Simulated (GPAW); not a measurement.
Computed results, one entry a study.

**The basis that the transmission of a carbon nanotube (3, 3); one C replaced by Al needs**

The cell holds 144 atoms: 143 C and 1 Al. Cell: a = 12.068 Å, b = 12.068 Å, c = 29.514 Å, α = 90.0°, β = 90.0°, γ = 90.0°. Regions: left lead, 60 atoms (60 C); channel, 24 atoms (23 C and 1 Al); right lead, 60 atoms (60 C). Vacuum lies along a and b. The structure is stacked along c, and the current runs across the ab planes.

| Quantity | Value |
| --- | --- |
| method | GPAW LCAO, PAW setups; Landauer transmission from Green's functions with principal layers (ASE), zero bias (and 1 further level or step) |
| program | GPAW 26.7.0 |
| settings of one run | szp(dzp) basis, PBE, grid spacing 0.2 Å, smearing width 0.1 eV, energies (-2, 2, 0.05) eV, broadening 0.0001 eV, 1×1×3 SCF mesh, 15 k-points along the leads, period 7.37854 Å, temperature 200 K, bias (0.1, 0.2, 0.5, 1, 1.5, 2) V, repeats 2 |
| cost | 4 runs, 52 min in all on 1 thread of Arm Neoverse V2, shared host (the runs of this entry) |
| notes | The geometry was built from estimated bond lengths and not relaxed, so the numbers describe this model structure. The run had no spin polarisation, so a magnetic state, which chains and small molecules with open shells often have, wasn’t tested. The currents use the zero-bias T(E) throughout, which holds only while the bias is small against the distance to the nearest feature. |
| conductance | 1.70 G₀ |
| transmission at the Fermi level, mean of the spins | 1.72 |
| thermopower | about 0 (under 1.5 μV/K) |

In the szp basis the junction conducts 1.70 G₀ at 200 K, with T = 1.72 a spin at the Fermi level; the sz basis reaches that conductance within 10 %. At the Fermi level two eigenchannels carry the current (1.00 and 0.72).

[Hosts, paths, dates, database ids (printed as entryN), source tags and the programs' standing remarks are cut or masked in the printed files.]
